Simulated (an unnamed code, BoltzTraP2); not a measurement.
## KAgF2 (invented, alpha-NaFeO2 type): deformation potentials from strained cells

Wanted: volume and shear deformation potentials of KAgF2 (invented, alpha-NaFeO2 type), with elastic constants from the same runs. The cell was relaxed beforehand at this level; its volume lies 1.1 % over that of the starting entry.

Main program and level: unnamed code; DFT PBE, scalar-relativistic, plane waves, PAW.

### 1. The structure

The structure is trigonal, space group R-3m (No. 166). The conventional cell has a = 3.718 Å, b = 3.718 Å, c = 17.695 Å, α = 90.00°, β = 90.00°, γ = 120.00°. Nearest to K lie 6 F at 2.66 Å. Nearest to Ag lie 6 F at 2.55 Å. Nearest to F lie 3 Ag at 2.55 Å and 3 K at 2.66 Å. Farther neighbours and most contacts between anions are not listed.

### 2. Tight relaxation

The runs that follow take small differences, which need a base closer to rest than an ordinary relaxation gives.

Input file input.yaml:

```yaml
crystal:
  lattice:
    - [1.8591995496, 1.0734091964, 5.898168424]
    - [-1.8591995496, 1.0734091964, 5.898168424]
    - [0.0, -2.1468188849, 5.8981683344]
  atoms:
    - { symbol: K, position: [1.0, 0.0, 0.0] }
    - { symbol: Ag, position: [0.5, 0.5, 0.5] }
    - { symbol: F, position: [0.2445780475, 0.2445780475, 0.2445780475] }
    - { symbol: F, position: [0.7554219525, 0.7554219525, 0.7554219525] }
kpoints:
  mp_grid: { grid: [9, 9, 9] }
hamiltonian:
  xc: pbe
scf:
  occupations: { method: fixed }
output:
  forces: true
  stress: true
  eigenvalues: true
relax:
  adjacent_minimum: "off"
  f_tol: 0.001
  max_steps: 60
  cell: { stress_tol: 0.01 }
```

Launch:

```
dft run input.yaml --threads 2 --pin off --max-ram 5120MiB --backend cpu --events-out ev --progress --plain --runs-dir out
```

Numbers of over 12 decimals in the logs are rounded to 6 here.

The log of the run:

```text
[...]
cell:  # Å, volume = 70.6637 Å³
    - [1.860183, 1.073977, 5.895145]
    - [-1.860183, 1.073977, 5.895145]
    - [0, -2.147954, 5.895145]
  atoms:
    - { symbol: K, position: [1.0, -5.551115123125783e-17, 1.1102230246251565e-16] }
    - { symbol: Ag, position: [0.5, 0.5, 0.5] }
    - { symbol: F, position: [0.244564, 0.244564, 0.244564] }
    - { symbol: F, position: [0.755436, 0.755436, 0.755436] }
[key lines of the parts left out:]
SCF converged after 5 iterations
Free energy (F): -10746.760055 eV
Fermi energy:    5.157527 eV
P = ⅓ Tr σ = 0.0000 GPa (0.000 kbar)
```

Elapsed: 18 s, on 2 threads of Arm Neoverse V2, shared host; peak memory 0.43 GiB; 30 s of CPU time.

Little changed from the start: no atom moved by 0.005 Å and no cell edge by 0.1 %.

Numbers from this step:

| Property | Result |
| --- | --- |
| free energy | -10746.7601 eV |
| pressure | 2.65e-5 GPa |
| energy per atom | -2686.6900 eV |
| volume per atom | 17.67 Å³ |
| VBM k | 0.1111, 0.1111, -0.3333 |
| CBM k | 0, 0, 0 |
| gap on the ground-state mesh | 1.799 eV |
| direct gap on the ground-state mesh | 1.877 eV |

### 3. Curvature at the band edges

The curvature is taken from levels at small steps around each extremum, in 13 directions and at two step lengths.

Input file input.yaml:

```yaml
crystal:
  lattice:
    - [1.8601827251, 1.0739768331, 5.8951448324]
    - [-1.8601827251, 1.0739768331, 5.8951448324]
    - [0.0, -2.1479541582, 5.8951447428]
  atoms:
    - { symbol: K, position: [1.0, 0.0, 0.0] }
    - { symbol: Ag, position: [0.5, 0.5, 0.5] }
    - { symbol: F, position: [0.2445644565, 0.2445644565, 0.2445644565] }
    - { symbol: F, position: [0.7554355435, 0.7554355435, 0.7554355435] }
kpoints:
  mp_grid: { grid: [9, 9, 9] }
hamiltonian:
  xc: pbe
scf:
  occupations: { method: gaussian, width: 0.01 }
  n_extra_bands: 10
output:
  eigenvalues: true
  eigenstates:
    kpoints:
      - [0.0, 0.0, 0.0]
      - [0.002368458, -0.002368458, 0.0]
      - [0.00136743, 0.00136743, -0.00273486]
      - [0.007505932, 0.007505932, 0.007505931]
      - [0.002641672, -0.000707834, -0.001933838]
      - [0.000707834, -0.002641672, 0.001933838]
      - [0.006982248, 0.003632742, 0.005307495]
      - [-0.003632742, -0.006982248, -0.005307495]
      [... 151 more points cut here ...]
checkpoint:
  read: start.run
  write: ck
  compress: false
  write_wavefunctions: false
  write_every: 100000
```

The log of the run:

```text
Warning: checkpoint.read: basis.xc_grid differs: saved 2, current 1 (points along each axis for each point of the dense box; where the key is left out runs that use forces, runs that use the stress, dielectric runs by a finite field, finite-displacement phonons, runs of phonons.displacement_patterns under a GGA or a meta-GGA, phonons by method: dfpt, dielectric runs by the response, runs on support functions, runs on [...]
[...]
--- Band table (eV; the first three rows and the last of 85) ---
  k-point 0: bands = [... 17 lower, 4.1357, 4.2673, 5.0793, 5.0793, 6.9565, 11.9562, 12.4134, 14.7814, ... 6 higher]
  k-point 1: bands = [... 17 lower, 4.1906, 4.2898, 5.0720, 5.0834, 7.2815, 11.9731, 12.6099, 14.6824, ... 6 higher]
  k-point 2: bands = [... 17 lower, 4.2967, 4.3485, 4.9950, 5.0999, 8.0796, 11.9918, 13.1417, 14.6071, ... 6 higher]
  k-point 84: bands = [... 17 lower, 4.1922, 4.2723, 5.0509, 5.1281, 8.0313, 10.3470, 13.1234, 14.3356, ... 6 higher]
[key lines of the parts left out:]
SCF converged after 3 iterations
Free energy (F): -10746.760120 eV
Fermi energy:    6.057043 eV
```

It took 11 s on 2 threads; peak memory 0.41 GiB.

Numbers from this step:

```yaml
gap: 1.796 eV
least_direct_gap_at_the_extrema: 1.877 eV
```

Principal masses from central differences at 0.008 and 0.03 1/Å; none where several bands meet, where no mass tensor could be fitted or where the gap at the point is too small for a parabola. Band extrema:

```csv
band,point,k1,k2,k3,valleys in the zone,degeneracy,E - E_VBM (eV),direct gap there (eV),m1 (m_e),m2 (m_e),m3 (m_e),DOS mass of one valley (m_e),conductivity mass (m_e),non-parabolicity (1/eV)
conduction,Γ,0,0,0,1,1,1.796,1.877,0.535,0.536,0.609,0.559,0.558,-
valence,L,0,0,-0.5,3,1,0,5.382,2.49,6.27,44.8,8.88,5.14,-
valence,T,-0.5,-0.5,-0.5,1,2,-0.0182,2.733,-,-,-,-,-,-
```

The refined gap is 1.796 eV, within a few meV of the value on the ground-state mesh.

### 4. Strained cell: uniform, +0.5 %

Uniform scaling of the cell gives the volume potentials and the stiffness against it.

The cell differs from the one that the last finished run ended in (a 6.274 → 6.306 Å, b 6.274 → 6.306 Å, c 6.274 → 6.306 Å).

Input file input.yaml:

```yaml
crystal:
  lattice:
    - [1.8694836387, 1.0793467173, 5.9246205566]
    - [-1.8694836387, 1.0793467173, 5.9246205566]
    - [0.0, -2.1586939289, 5.9246204665]
  atoms:
    - { symbol: K, position: [1.0, 0.0, 0.0] }
    - { symbol: Ag, position: [0.5, 0.5, 0.5] }
    - { symbol: F, position: [0.2445644565, 0.2445644565, 0.2445644565] }
    - { symbol: F, position: [0.7554355435, 0.7554355435, 0.7554355435] }
kpoints:
  mp_grid: { grid: [9, 9, 9] }
hamiltonian:
  xc: pbe
scf:
  occupations: { method: gaussian, width: 0.01 }
  n_extra_bands: 7
output:
  forces: true
  stress: true
  eigenvalues: true
  eigenstates:
    kpoints: [[0.0, 0.0, 0.0], [0.0, 0.0, 0.5], [0.0, 0.5, 0.0], [0.5, 0.0, 0.0]]
  write_potential: true
  volumetric_format: npy
relax:
  adjacent_minimum: "off"
  f_tol: 0.002
  max_steps: 30
```

The log of the run:

```text
[...]
--- Relaxed structure (3 steps of the walk, 3 accepted, 0 SCFs on fresh bases) ---
  F+E_penalty+E_count = -10746.75808489 eV   max|allowed force component| = 1.092e-5 eV/Å
  atoms:
    - { symbol: K, position: [1.0, -5.551115123125783e-17, 0.0] }
    - { symbol: Ag, position: [0.500000, 0.500000, 0.500000] }
    - { symbol: F, position: [0.244472, 0.244472, 0.244472] }
    - { symbol: F, position: [0.755528, 0.755528, 0.755528] }
[key lines of the parts left out:]
SCF converged after 5 iterations
Free energy (F): -10746.758085 eV
Fermi energy:    5.868281 eV
P = ⅓ Tr σ = -0.5889 GPa (-5.889 kbar)
```

The job ended after 15 s (2 threads; peak memory 0.43 GiB; 27 s of CPU time).

Hardly anything moved in the relaxation; the energy changed by under 0.2 meV an atom.

From the run's Fermi level; bands 1 to 21 are filled. Levels at the listed points:

```csv
k1,k2,k3,band 19 (eV),band 20 (eV),band 21 (eV),band 22 (eV),band 23 (eV),band 24 (eV)
0,0,0,-1.774,-0.9754,-0.9754,0.9019,5.875,6.329
0,0,0.5,-1.627,-1.109,-0.8994,4.438,5.433,5.88
0,0.5,0,-1.627,-1.109,-0.8994,4.438,5.433,5.88
0.5,0,0,-1.627,-1.109,-0.8994,4.438,5.433,5.88
```

The pressure is -0.59 GPa.

### 5. Strained cell: uniform, -0.5 %

The same strain reversed: the difference of the two runs gives the linear term.

The cell differs from the one that the last finished run ended in (a 6.306 → 6.243 Å, b 6.306 → 6.243 Å, c 6.306 → 6.243 Å).

input.yaml, as its differences from that of step 4:

```diff
@@ -2,5 +2,5 @@
   lattice:
-    - [1.8694836387, 1.0793467173, 5.9246205566]
-    - [-1.8694836387, 1.0793467173, 5.9246205566]
-    - [0.0, -2.1586939289, 5.9246204665]
+    - [1.8508818115, 1.0686069489, 5.8656691083]
+    - [-1.8508818115, 1.0686069489, 5.8656691083]
+    - [0.0, -2.1372143874, 5.8656690191]
   atoms:
```

The log of the run:

```text
[...]
Crystal: 4 atoms, lattice volume = 69.609 Å³
Basis set: ecut = 420 eV, 1381 PW (Γ), FFT grids on a1−a2, a2, −a2+a3, exchange–correlation on 50×90×50 points (8 copies of the dense FFT grid, shifted against one another)
Bands: 28, of which v1, the nominal top of the filled ones, is band 21 counted from 1 (20 counted from 0)
Symmetry: 12 space group operations
[...]
--- Relaxed structure (3 steps of the walk, 3 accepted, 0 SCFs on fresh bases) ---
  F+E_penalty+E_count = -10746.75798858 eV   max|allowed force component| = 6.209e-6 eV/Å
  atoms:
    - { symbol: K, position: [1.000000, 5.551115123125783e-17, 0.0] }
    - { symbol: Ag, position: [0.500000, 0.500000, 0.500000] }
    - { symbol: F, position: [0.244651, 0.244651, 0.244651] }
    - { symbol: F, position: [0.755349, 0.755349, 0.755349] }
[key lines of the parts left out:]
SCF converged after 4 iterations
Free energy (F): -10746.757989 eV
Fermi energy:    6.250286 eV
P = ⅓ Tr σ = 0.6381 GPa (6.381 kbar)
```

The job ended after 15 s (2 threads; peak memory 0.42 GiB).

No atom moved by 0.005 Å in the relaxation.

From the run's Fermi level; bands 1 to 21 are filled. Levels at the listed points:

```csv
k1,k2,k3,band 19 (eV),band 20 (eV),band 21 (eV),band 22 (eV),band 23 (eV),band 24 (eV)
0,0,0,-1.806,-0.9804,-0.9804,0.8972,5.924,6.382
0,0,0.5,-1.646,-1.107,-0.8946,4.534,5.42,5.889
0,0.5,0,-1.646,-1.107,-0.8946,4.534,5.42,5.889
0.5,0,0,-1.646,-1.107,-0.8946,4.534,5.42,5.889
```

The pressure is 0.64 GPa.

### 6. Strained cell: along x, +0.5 %

A stretch along x gives the potentials and stresses for that axis.

input.yaml, as its differences from that of step 5:

```diff
@@ -2,5 +2,5 @@
   lattice:
-    - [1.8508818115, 1.0686069489, 5.8656691083]
-    - [-1.8508818115, 1.0686069489, 5.8656691083]
-    - [0.0, -2.1372143874, 5.8656690191]
+    - [1.8694836387, 1.0739768331, 5.8951448324]
+    - [-1.8694836387, 1.0739768331, 5.8951448324]
+    - [0.0, -2.1479541582, 5.8951447428]
   atoms:
```

The log of the run:

```text
[...]
Crystal: 4 atoms, lattice volume = 71.017 Å³
Basis set: ecut = 420 eV, 1407 PW (Γ), FFT grids on a1−a2, a2, −a2+a3, exchange–correlation on 50×90×50 points (8 copies of the dense FFT grid, shifted against one another)
Bands: 28, of which v1, the nominal top of the filled ones, is band 21 counted from 1 (20 counted from 0)
Symmetry: 4 space group operations
[...]
--- Relaxed structure (4 steps of the walk, 4 accepted, 0 SCFs on fresh bases) ---
  F+E_penalty+E_count = -10746.75978609 eV   max|allowed force component| = 1.522e-3 eV/Å
  atoms:
    - { symbol: K, position: [1.0, 0.0, 0.0] }
    - { symbol: Ag, position: [0.500000, 0.500000, 0.500000] }
    - { symbol: F, position: [0.245545, 0.245545, 0.242438] }
    - { symbol: F, position: [0.754455, 0.754455, 0.757562] }
[key lines of the parts left out:]
SCF converged after 5 iterations
Free energy (F): -10746.759786 eV
Fermi energy:    5.995941 eV
P = ⅓ Tr σ = -0.2049 GPa (-2.049 kbar)
```

Wall time 44 s (2 threads); peak memory 0.56 GiB; 83 s of CPU time.

Relaxation path:

```csv
step,energy less that of the first step (eV),largest force component (eV/Å)
1,0.0000,0.0064
2,0.0000,0.0045
3,0.0000,0.0024
4,-0.0001,0.0015
```

The run keeps the 4 symmetry operations that it works with, so distortions that break them were not tested.

The relaxed structure:

```xyz
4
Lattice="1.8695 1.0740 5.8951 -1.8695 1.0740 5.8951 0.0000 -2.1480 5.8951" Properties=species:S:1:pos:R:3 pbc="T T T"
K     1.8695    1.0740    5.8951
Ag    0.0000    0.0000    8.8427
F     0.0000    0.0067    4.3242
F     0.0000   -0.0067   13.3612
```

From the run's Fermi level; bands 1 to 21 are filled. Levels at the listed points:

```csv
k1,k2,k3,band 19 (eV),band 20 (eV),band 21 (eV),band 22 (eV),band 23 (eV),band 24 (eV)
0,0,0,-1.787,-0.9916,-0.9672,0.898,5.891,6.358
0,0,0.5,-1.639,-1.104,-0.9129,4.48,5.428,5.896
0,0.5,0,-1.638,-1.12,-0.8956,4.45,5.427,5.871
0.5,0,0,-1.638,-1.12,-0.8956,4.45,5.427,5.871
```

From the first step to the last the energy fell by 0.000 eV, and the largest move was 0.007 Å (F3 and 1 other atom alike).

### 7. Strained cell: along x, -0.5 %

The same strain reversed: the difference of the two runs gives the linear term.

input.yaml, as its differences from that of step 6:

```diff
@@ -2,4 +2,4 @@
   lattice:
-    - [1.8694836387, 1.0739768331, 5.8951448324]
-    - [-1.8694836387, 1.0739768331, 5.8951448324]
+    - [1.8508818115, 1.0739768331, 5.8951448324]
+    - [-1.8508818115, 1.0739768331, 5.8951448324]
     - [0.0, -2.1479541582, 5.8951447428]
```

The log of the run:

```text
[...]
Crystal: 4 atoms, lattice volume = 70.310 Å³
Basis set: ecut = 420 eV, 1395 PW (Γ), FFT grids on a1−a2, a2, −a2+a3, exchange–correlation on 50×90×50 points (8 copies of the dense FFT grid, shifted against one another)
Bands: 28, of which v1, the nominal top of the filled ones, is band 21 counted from 1 (20 counted from 0)
Symmetry: 4 space group operations
[...]
--- Relaxed structure (4 steps of the walk, 4 accepted, 0 SCFs on fresh bases) ---
  F+E_penalty+E_count = -10746.75975748 eV   max|allowed force component| = 1.869e-4 eV/Å
  atoms:
    - { symbol: K, position: [1.0, 5.551115123125783e-17, 0.0] }
    - { symbol: Ag, position: [0.500000, 0.500000, 0.500000] }
    - { symbol: F, position: [0.243694, 0.243694, 0.246526] }
    - { symbol: F, position: [0.756306, 0.756306, 0.753474] }
[key lines of the parts left out:]
SCF converged after 5 iterations
Free energy (F): -10746.759757 eV
Fermi energy:    6.126451 eV
P = ⅓ Tr σ = 0.2123 GPa (2.123 kbar)
```

Elapsed: 44 s, on 2 threads; peak memory 0.55 GiB; 84 s of CPU time.

Step by step:

```csv
step,energy less that of the first step (eV),largest force component (eV/Å)
1,0.0000,0.0063
2,0.0000,0.0044
3,0.0000,0.0022
4,0.0000,0.0002
```

The run keeps the 4 symmetry operations that it works with, so distortions that break them were not tested.

Final coordinates:

```cif
data_structure
_symmetry_space_group_name_H-M 'P 1'
_symmetry_Int_Tables_number 1
_cell_length_a 6.2715
_cell_length_b 6.2715
_cell_length_c 6.2743
_cell_angle_alpha 34.456
_cell_angle_beta 34.456
_cell_angle_gamma 34.330
_cell_volume 70.31
loop_
_atom_site_label
_atom_site_type_symbol
_atom_site_fract_x
_atom_site_fract_y
_atom_site_fract_z
_atom_site_occupancy
K1 K 0.00000 0.00000 0.00000 1
Ag2 Ag 0.50000 0.50000 0.50000 1
F3 F 0.24369 0.24369 0.24653 1
F4 F 0.75631 0.75631 0.75347 1
```

From the run's Fermi level; bands 1 to 21 are filled. Levels at the listed points:

```csv
k1,k2,k3,band 19 (eV),band 20 (eV),band 21 (eV),band 22 (eV),band 23 (eV),band 24 (eV)
0,0,0,-1.801,-0.997,-0.9733,0.8928,5.9,6.349
0,0,0.5,-1.641,-1.12,-0.8903,4.482,5.419,5.866
0,0.5,0,-1.637,-1.105,-0.9054,4.512,5.418,5.89
0.5,0,0,-1.637,-1.105,-0.9054,4.512,5.418,5.89
```

From the first step to the last the energy fell by 0.000 eV, and the largest move was 0.006 Å (F4 and 1 other atom alike).

[end of part 1 of 2]

[Launcher and loader lines and one remark on files are left out of these logs.]

[Logs are printed without paths, hosts, clocks, repeated set-up lines and the standing remarks that a program may print on its own settings, such as how far it seeks lower states.]

[Hosts, paths, dates, database ids (printed as entryN), source tags and the programs' standing remarks are cut or masked in the printed files.]
